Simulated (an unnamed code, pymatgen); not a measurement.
## What does CdInH look like in a diffractometer?

```cif
data_sample
_cell_length_a 5.20082
_cell_length_b 3.12647
_cell_length_c 6.95166
_cell_angle_alpha 90.0000
_cell_angle_beta 90.0000
_cell_angle_gamma 90.0000
_space_group_name_H-M_alt 'Pmma'
_space_group_IT_number 51
loop_
_space_group_symop_operation_xyz
  'x,y,z'
  '-x,-y,-z'
  '-x+1/2,-y,z'
  'x+1/2,y,-z'
  'x+1/2,-y,-z'
  '-x+1/2,y,z'
  '-x,y,-z'
  'x,-y,z'
loop_
_atom_site_label
_atom_site_type_symbol
_atom_site_fract_x
_atom_site_fract_y
_atom_site_fract_z
_atom_site_occupancy
  In1 In 0.250000 0.500000 0.62242 1
  Cd1 Cd 0.250000 0.000000 0.20081 1
  H1 H 0.000000 0.000000 0.000000 1
```

The structure is made up (other elements in a known structure type) and was relaxed with DFT (r2SCAN) in that symmetry; it need not be stable.

Q: Which lines appear with Cu Kα1 X-rays, λ = 1.54056 Å between 10° and 75°, and how strong are they (lines of intensity 0.5 or more; no thermal factor)?

| 2θ (°) | d (Å) | I | hkl |
| --- | --- | --- | --- |
| 12.723 | 6.9517 | 18.5 | 001 |
| 21.319 | 4.1644 | 4.2 | 101 |
| 25.607 | 3.4758 | 12.9 | 002 |
| 30.918 | 2.8899 | 69.2 | 102 |
| 31.346 | 2.8514 | 28.8 | 011 |
| 34.461 | 2.6004 | 40.8 | 200 |
| 35.887 | 2.5003 | 100.0 | 111 |
| 36.874 | 2.4356 | 3.2 | 201 |
| 38.705 | 2.3245 | 10.2 | 012 |
| 42.565 | 2.1222 | 4.3 | 112 |
| 42.682 | 2.1166 | 20.2 | 103 |
| 43.424 | 2.0822 | 6.6 | 202 |
| 47.269 | 1.9214 | 17.1 | 211 |
| 48.883 | 1.8616 | 15.9 | 013 |
| 52.619 | 1.7379 | 1.4 | 004 |
| 52.779 | 1.7330 | 8.4 | 212 |
| 55.720 | 1.6483 | 3.7 | 104 |
| 59.043 | 1.5632 | 8.3 | 020 |
| 59.540 | 1.5514 | 10.1 | 302 |
| 60.670 | 1.5251 | 0.7 | 021 |
| 60.941 | 1.5190 | 6.7 | 014 |
| 61.176 | 1.5137 | 16.1 | 213 |
| 62.665 | 1.4813 | 18.6 | 311 |
| 63.779 | 1.4581 | 6.5 | 114 |
| 64.429 | 1.4449 | 1.5 | 204 |
| 65.406 | 1.4257 | 1.8 | 022 |
| 67.287 | 1.3903 | 4.3 | 005 |
| 67.323 | 1.3897 | 1.1 | 312 |
| 67.409 | 1.3881 | 4.9 | 303 |
| 68.142 | 1.3750 | 13.3 | 122 |
| 69.987 | 1.3432 | 1.1 | 105 |
| 70.189 | 1.3398 | 9.7 | 220 |
| 71.678 | 1.3156 | 0.9 | 221 |
| 71.927 | 1.3116 | 8.0 | 214 |
| 72.659 | 1.3002 | 4.4 | 400 |

The strongest lines are 111 at 35.89°, 102 at 30.92° and 200 at 34.46°. Calculated with pymatgen: kinematic powder X-ray diffraction, neutral independent atoms without anomalous dispersion, Lorentz-polarisation factor of an unpolarised beam without monochromator.

Intensity goes as |F|² × multiplicity × Lorentz-polarisation factor, with F = Σ f exp(−B s²) × Σ exp 2πi(hx + ky + lz) over the elements, s = sin θ/λ (f in electrons):

| hkl | s (Å⁻¹) | In: f·T × phase sum | Cd: f·T × phase sum | H: f·T × phase sum | abs F | m | LP | I |
| --- | --- | --- | --- | --- | --- | --- | --- | --- |
| 111 | 0.200 | 39.66 × (-1.39) | 38.95 × (-1.91) | 0.48 × (0.00) | 129.4 | 8 | 18.3 | 100.0 |
| 001 | 0.072 | 47.01 × (-1.44) | 46.20 × (0.61) | 0.89 × (2.00) | 37.7 | 2 | 159.9 | 18.5 |
| 102 | 0.173 | 41.26 × (-2.00) | 40.56 × (-1.16) | 0.56 × (0.00) | 129.5 | 4 | 25.4 | 69.2 |

For 111, |F| is 82 % of what all atoms in phase would give; for 001 it is 20 %.

Predict the lines for Mo Kα (mean) X-rays, λ = 0.71073 Å, 0° to 35° (lines of intensity 1 or more), with no thermal factor.

```csv
2θ (°),d (Å),I,hkl
5.860,6.9517,16.8,001
9.791,4.1644,3.9,101
11.736,3.4758,12.3,002
14.127,2.8899,67.4,102
14.319,2.8514,28.1,011
15.709,2.6004,40.4,200
16.342,2.5003,100.0,111
16.779,2.4356,3.3,201
17.588,2.3245,10.4,012
19.280,2.1222,4.5,112
19.331,2.1166,21.1,103
19.653,2.0822,6.9,202
21.317,1.9214,18.3,211
22.009,1.8616,17.2,013
23.598,1.7379,1.5,004
23.665,1.7330,9.3,212
24.901,1.6483,4.2,104
26.279,1.5632,9.5,020
26.484,1.5514,11.6,302
27.059,1.5190,7.8,014
27.155,1.5137,18.6,213
27.761,1.4813,21.6,311
28.212,1.4581,7.5,114
28.475,1.4449,1.8,204
28.867,1.4257,2.1,022
29.618,1.3903,5.1,005
29.632,1.3897,1.3,312
29.666,1.3881,5.8,303
29.957,1.3750,15.8,122
30.683,1.3432,1.4,105
30.763,1.3398,11.5,220
31.343,1.3156,1.0,221
31.440,1.3116,9.5,214
31.723,1.3002,5.2,400
32.831,1.2575,8.4,123
33.030,1.2501,2.7,222
33.471,1.2341,1.8,115
33.660,1.2274,1.6,304
33.696,1.2261,6.6,205
33.933,1.2178,1.2,402
34.962,1.1830,4.0,411
```

The strongest lines are 111 at 16.34°, 102 at 14.13° and 200 at 15.71°. These are simulated lines (pymatgen; kinematic powder X-ray diffraction, neutral independent atoms without anomalous dispersion, Lorentz-polarisation factor of an unpolarised beam without monochromator).

Wall times of the underlying runs (CdInH), all on 4 threads of AMD EPYC 7B13 (Zen 3), shared host:

| program | run | level | atoms | k-mesh | cutoff | runs | wall time |
| --- | --- | --- | --- | --- | --- | --- | --- |
| pymatgen | X-ray powder pattern | – | – | – | – | 2 | 1.8 to 1.9 s each |
| unnamed code | cell relaxation | r2SCAN | 6 | 5×8×5 | 500 eV | 1 | 63 s |

[Logs are printed without paths, hosts, clocks, repeated set-up lines and the standing remarks that a program may print on its own settings, such as how far it seeks lower states.]

[A formula made up here can match a known compound.]
